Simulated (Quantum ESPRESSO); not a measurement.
# Carriers in Ga4AsP3 (ordered alloy, x = 0.75, cubic ordering, run in its primitive cell, cell built by hand), part 5 of 7

Wanted: the gap, valleys, effective masses and constant-relaxation-time transport of Ga4AsP3 (ordered alloy, x = 0.75, cubic ordering, run in its primitive cell, cell built by hand).

Quantum ESPRESSO 7.5; DFT PBEsol, scalar-relativistic, plane waves, GBRV ultrasoft pseudopotentials.

So far, gap on the ground-state mesh (eV): step 2 (a first look on a coarse mesh) 1.38; step 3 (relaxing cell and atoms, occupations fixed, SCF threshold …) 1.14. The relaxed cell has a = 5.485 Å (conventional setting).

The structure was built from a prototype and need not be the compound's stable phase.

**6. Bands along a path**

The levels are followed along a path through the zone.

A path through the symmetry points, for the eye.

Contents of bands.in:

```
 &control
  verbosity = 'high'
    calculation='bands',
    prefix='x',
    outdir='./tmp',
    pseudo_dir='./pseudo',
 /
 &system
  nbnd = 62
    ibrav=0,
    nat=8,
    ntyp=3,
    ecutwfc=45.0,
    ecutrho=270.0,
    occupations='fixed',
 /
 &electrons
  diago_full_acc = .true.
  diago_thr_init = 1.0d-9
    conv_thr=1.0d-12,
    mixing_beta=0.7,
    electron_maxstep=100,
 /
ATOMIC_SPECIES
 P      30.9738  P.upf
 As     74.9216  As.upf
 Ga     69.7230  Ga.upf
CELL_PARAMETERS angstrom
     5.484918072    0.000000000    0.000000000
     0.000000000    5.484918072    0.000000000
     0.000000000    0.000000000    5.484918072
ATOMIC_POSITIONS crystal
 P      0.000000000   0.000000000   0.500000000
 P      0.000000000   0.500000000   0.000000000
 P      0.500000000   0.000000000   0.000000000
 As     0.500000000   0.500000000   0.500000000
 Ga     0.245467377   0.245467377   0.754532623
 Ga     0.245467377   0.754532623   0.245467377
 Ga     0.754532623   0.245467377   0.245467377
 Ga     0.754532623   0.754532623   0.754532623
K_POINTS crystal
 50
   0.000000000  0.000000000  0.000000000 1
   0.000000000  0.062500000  0.000000000 1
   0.000000000  0.125000000  0.000000000 1
   0.000000000  0.187500000  0.000000000 1
   0.000000000  0.250000000  0.000000000 1
   0.000000000  0.312500000  0.000000000 1
   0.000000000  0.375000000  0.000000000 1
   0.000000000  0.437500000  0.000000000 1
      [... 42 more points cut here ...]
```

Command:

```
$ OMP_NUM_THREADS=1 mpirun -n 4 pw.x -nk 4 -in bands.in > bands.out
```

Log:

```text
[banner, memory and clock lines left out]
Program PWSCF v.7.5

     Atomic positions and unit cell read from directory:
     ./tmp/x.save/

     Message from routine setup:
     using ibrav=0 with symmetry is DISCOURAGED, use correct ibrav instead

     G-vector sticks info

     bravais-lattice index     =            0
     lattice parameter (alat)  =      10.3650  a.u.
     unit-cell volume          =    1113.5431 (a.u.)^3
     number of atoms/cell      =            8
     number of atomic types    =            3
     number of electrons       =        96.00
     number of Kohn-Sham states=           62
     kinetic-energy cutoff     =      45.0000  Ry
     charge density cutoff     =     270.0000  Ry
     Exchange-correlation= SLA  PW   PSX  PSC
                           (   1   4  10   8   0   0   0)

     celldm(1)=  10.364993  celldm(2)=   0.000000  celldm(3)=   0.000000
     celldm(4)=   0.000000  celldm(5)=   0.000000  celldm(6)=   0.000000

     crystal axes: (cart. coord. in units of alat)
               a(1) = (   1.000000   0.000000   0.000000 )
               a(2) = (   0.000000   1.000000   0.000000 )
               a(3) = (   0.000000   0.000000   1.000000 )

     reciprocal axes: (cart. coord. in units 2 pi/alat)
               b(1) = (  1.000000  0.000000  0.000000 )
               b(2) = (  0.000000  1.000000  0.000000 )
               b(3) = (  0.000000  0.000000  1.000000 )

     PseudoPot. # 1 for P  read from file:
     ./pseudo/P.upf
     Pseudo is Ultrasoft + core correction, Zval =  5.0
     Using radial grid of  903 points,  6 beta functions with:
                l(1) =   0
                l(2) =   0
                l(3) =   1
                l(4) =   1
                l(5) =   2
                l(6) =   2
     Q(r) pseudized with  8 coefficients,  rinner =    1.300   1.300   1.300
                                                       1.300   1.300

     PseudoPot. # 2 for As read from file:
     ./pseudo/As.upf
     Pseudo is Ultrasoft + core correction, Zval =  5.0
     Using radial grid of  875 points,  6 beta functions with:
                l(1) =   0
                l(2) =   0
                l(3) =   1
                l(4) =   1
                l(5) =   2
                l(6) =   2
     Q(r) pseudized with  8 coefficients,  rinner =    1.300   1.300   1.300
                                                       1.300   1.300

     PseudoPot. # 3 for Ga read from file:
     ./pseudo/Ga.upf
     Pseudo is Ultrasoft + core correction, Zval = 19.0
     Using radial grid of  871 points,  6 beta functions with:
                l(1) =   0
                l(2) =   0
                l(3) =   1
                l(4) =   1
                l(5) =   2
                l(6) =   2
     Q(r) pseudized with  8 coefficients,  rinner =    1.250   1.250   1.250
                                                       1.250   1.250

     atomic species   valence    mass     pseudopotential
     P                 5.00    30.97380     P ( 1.00)
     As                5.00    74.92160     As( 1.00)
     Ga               19.00    69.72300     Ga( 1.00)

     24 Sym. Ops. (no inversion) found

   Cartesian axes

     site n.     atom                  positions (alat units)
         1        P      tau(   1) = (   0.0000000   0.0000000   0.5000000  )
         2        P      tau(   2) = (   0.0000000   0.5000000   0.0000000  )
         3        P      tau(   3) = (   0.5000000   0.0000000   0.0000000  )
         4        As     tau(   4) = (   0.5000000   0.5000000   0.5000000  )
         5        Ga     tau(   5) = (   0.2454674   0.2454674   0.7545326  )
         6        Ga     tau(   6) = (   0.2454674   0.7545326   0.2454674  )
         7        Ga     tau(   7) = (   0.7545326   0.2454674   0.2454674  )
         8        Ga     tau(   8) = (   0.7545326   0.7545326   0.7545326  )

   Crystallographic axes

     site n.     atom                  positions (cryst. coord.)
         1        P      tau(   1) = (  0.0000000  0.0000000  0.5000000  )
         2        P      tau(   2) = (  0.0000000  0.5000000  0.0000000  )
         3        P      tau(   3) = (  0.5000000  0.0000000  0.0000000  )
         4        As     tau(   4) = (  0.5000000  0.5000000  0.5000000  )
         5        Ga     tau(   5) = (  0.2454674  0.2454674  0.7545326  )
         6        Ga     tau(   6) = (  0.2454674  0.7545326  0.2454674  )
         7        Ga     tau(   7) = (  0.7545326  0.2454674  0.2454674  )
         8        Ga     tau(   8) = (  0.7545326  0.7545326  0.7545326  )

     number of k points=    50
                       cart. coord. in units 2pi/alat
        k(    1) = (   0.0000000   0.0000000   0.0000000), wk =   0.0400000
        k(    2) = (   0.0000000   0.0625000   0.0000000), wk =   0.0400000
        k(    3) = (   0.0000000   0.1250000   0.0000000), wk =   0.0400000
        k(    4) = (   0.0000000   0.1875000   0.0000000), wk =   0.0400000
        k(    5) = (   0.0000000   0.2500000   0.0000000), wk =   0.0400000
        k(    6) = (   0.0000000   0.3125000   0.0000000), wk =   0.0400000
        [...]

                       cryst. coord.
        k(    1) = (   0.0000000   0.0000000   0.0000000), wk =   0.0400000
        k(    2) = (   0.0000000   0.0625000   0.0000000), wk =   0.0400000
        k(    3) = (   0.0000000   0.1250000   0.0000000), wk =   0.0400000
        k(    4) = (   0.0000000   0.1875000   0.0000000), wk =   0.0400000
        k(    5) = (   0.0000000   0.2500000   0.0000000), wk =   0.0400000
        k(    6) = (   0.0000000   0.3125000   0.0000000), wk =   0.0400000
        [...]

     Dense  grid:    83599 G-vectors     FFT dimensions: (  60,  60,  60)

     Smooth grid:    45385 G-vectors     FFT dimensions: (  45,  45,  45)

     Dynamical RAM for                 wfc:       5.37 MB

     Dynamical RAM for     wfc (w. buffer):       5.37 MB

     Dynamical RAM for           str. fact:       3.83 MB

     Dynamical RAM for           local pot:       0.00 MB

     Dynamical RAM for          nlocal pot:      12.47 MB

     Dynamical RAM for                qrad:       3.96 MB

     Dynamical RAM for          rho,v,vnew:       8.77 MB

     Dynamical RAM for           G-vectors:       5.13 MB

     Dynamical RAM for          h,s,v(r/c):       0.70 MB

     Dynamical RAM for          <psi|beta>:       0.14 MB

     Dynamical RAM for                 psi:      10.74 MB

     Dynamical RAM for                hpsi:      10.74 MB

     Dynamical RAM for                spsi:      10.74 MB

     Dynamical RAM for      wfcinit/wfcrot:      10.83 MB

     Dynamical RAM for           addusdens:      61.55 MB

     The potential is recalculated from file :
     ./tmp/x.save/charge-density

     Starting wfcs are   64 randomized atomic wfcs

     Band Structure Calculation
     Davidson diagonalization with overlap

     Computing kpt #:     1  of    13 on this pool

     Computing kpt #:     2  of    13 on this pool

     Computing kpt #:     3  of    13 on this pool

     Computing kpt #:     4  of    13 on this pool

     Computing kpt #:     5  of    13 on this pool

     Computing kpt #:     6  of    13 on this pool

     Computing kpt #:     7  of    13 on this pool

     Computing kpt #:     8  of    13 on this pool

     Computing kpt #:     9  of    13 on this pool

     Computing kpt #:    10  of    13 on this pool

     Computing kpt #:    11  of    13 on this pool

     Computing kpt #:    12  of    13 on this pool

     Computing kpt #:    13  of    13 on this pool

     ethr =  1.00E-09,  avg # of iterations = 57.8

     End of band structure calculation

          k = 0.0000 0.0000 0.0000 (  5695 PWs)   bands (ev):

   -86.3183 -86.3181 -86.3181 -86.3181 -86.3087 -86.3087 -86.3085 -86.3085
   -86.3085 -86.3084 -86.3084 -86.3084  -7.0787  -7.0685  -7.0685  -6.9497
    -6.9497  -6.9497  -6.8885  -6.8885  -6.8885  -6.8855  -6.8855  -6.8855
    -6.8838  -6.8838  -6.8838  -6.8512  -6.8512  -6.8308  -6.8308  -6.8308
    -5.0225  -2.2749  -2.0005  -2.0005   0.7684   0.7684   0.7684   4.8322
     4.8322   4.8322   4.9423   4.9423   4.9423   7.6458   7.6458   7.6458
     8.7886   9.1410   9.2194   9.2194   9.2900   9.2900   9.2900  11.4402
    11.4402  11.4402  15.9300  17.3659  17.3659  17.9022

          k = 0.0000 0.0625 0.0000 (  5667 PWs)   bands (ev):

   -86.3182 -86.3181 -86.3180 -86.3180 -86.3086 -86.3086 -86.3085 -86.3084
   -86.3084 -86.3083 -86.3082 -86.3082  -7.0779  -7.0679  -7.0677  -6.9514
    -6.9491  -6.9491  -6.8891  -6.8891  -6.8891  -6.8857  -6.8857  -6.8855
    -6.8846  -6.8832  -6.8832  -6.8515  -6.8510  -6.8311  -6.8311  -6.8310
    -5.0056  -2.2980  -2.0414  -1.9973   0.7754   0.7754   0.8546   4.7992
     4.8119   4.8119   4.9021   4.9371   4.9371   7.4475   7.5927   7.5927
     8.8517   9.1935   9.2966   9.3273   9.3721   9.3721   9.3899  11.3858
    11.5124  11.5124  16.0233  17.1493  17.3767  17.6632

          k = 0.0000 0.1250 0.0000 (  5626 PWs)   bands (ev):

   -86.3180 -86.3179 -86.3179 -86.3179 -86.3084 -86.3084 -86.3083 -86.3083
   -86.3083 -86.3082 -86.3081 -86.3081  -7.0757  -7.0663  -7.0654  -6.9563
[...]
11.7170  11.7170  16.2824  16.6666  17.1693  17.1693

          k = 0.0000 0.1875 0.0000 (  5662 PWs)   bands (ev):

[...]
9.0204   9.5394   9.8337   9.8656   9.9699   9.9699  10.1942  11.0441
    12.0265  12.0265  16.0735  16.5702  16.5702  16.7078

     [... levels at further points cut ...]
          k = 0.5000 0.5000 0.0000 (  5656 PWs)   bands (ev):

   -86.3182 -86.3180 -86.3180 -86.3178 -86.3085 -86.3085 -86.3085 -86.3083
   -86.3083 -86.3083 -86.3083 -86.3082  -7.0351  -7.0296  -7.0295  -7.0295
    -6.9242  -6.9217  -6.9215  -6.9205  -6.9205  -6.9150  -6.9150  -6.9125
    -6.8544  -6.8544  -6.8523  -6.8520  -6.8497  -6.8497  -6.8491  -6.8488
    -3.3687  -3.0978  -3.0770  -3.0770   2.0192   2.0400   2.1635   2.1635
     4.0282   4.1673   4.1673   4.2677   6.1784   6.3282   6.5450   6.5450
    10.4968  10.4968  10.6871  10.8407  13.0837  13.0885  13.0885  13.2007
    13.3383  13.4096  13.5168  13.5168  13.7444  13.7450

     XML data file, pseudopotentials, collected wavefunctions
```

The job ended after 2.2 min (4 MPI ranks of Arm Neoverse V1, shared host; peak memory 0.13 GiB; 8.8 min of CPU time).

Electronic bands along the path, in eV, zero at the Fermi or highest occupied level of the dense run; v1 is the highest filled band, c1 the lowest empty one:

```tsv
point	v4	v3	v2	v1	c1	c2	c3	c4
Γ	-2.70	0.00	0.00	0.00	1.14	1.50	1.57	1.57
halfway	-2.49	-1.66	-0.67	-0.67	1.44	2.21	2.55	2.66
X	-1.87	-1.87	-1.60	-1.60	1.90	2.10	3.43	3.56
halfway	-2.37	-2.36	-1.36	-1.24	3.01	3.28	3.39	3.46
M	-1.47	-1.32	-1.10	-1.10	2.85	2.85	3.04	3.19
halfway	-2.47	-2.32	-1.39	-0.28	1.96	2.60	2.68	2.87
Γ	-2.70	0.00	0.00	0.00	1.14	1.50	1.57	1.57
halfway	-2.07	-2.07	-0.67	-0.67	1.86	2.21	2.32	2.32
R	-1.25	-0.92	-0.92	-0.92	1.40	1.43	1.43	1.43
halfway	-1.76	-1.65	-1.61	-1.31	2.45	2.61	3.26	3.29
X	-1.87	-1.87	-1.60	-1.60	1.90	2.10	3.43	3.56
jump to R	-1.25	-0.92	-0.92	-0.92	1.40	1.43	1.43	1.43
halfway	-1.42	-1.29	-1.05	-1.05	2.38	2.38	2.45	2.57
M	-1.47	-1.32	-1.10	-1.10	2.85	2.85	3.04	3.19
```

The path shows a direct gap of 1.14 eV (valence top at Γ, conduction bottom at Γ).

(Part 5 of 7 ends here.)

[Launcher and loader lines and one remark on files are left out of these logs.]

[Logs are printed without paths, hosts, clocks, repeated set-up lines and the standing remarks that a program may print on its own settings, such as how far it seeks lower states.]

[Hosts, paths, dates, database ids (printed as entryN), source tags and the programs' standing remarks are cut or masked in the printed files.]
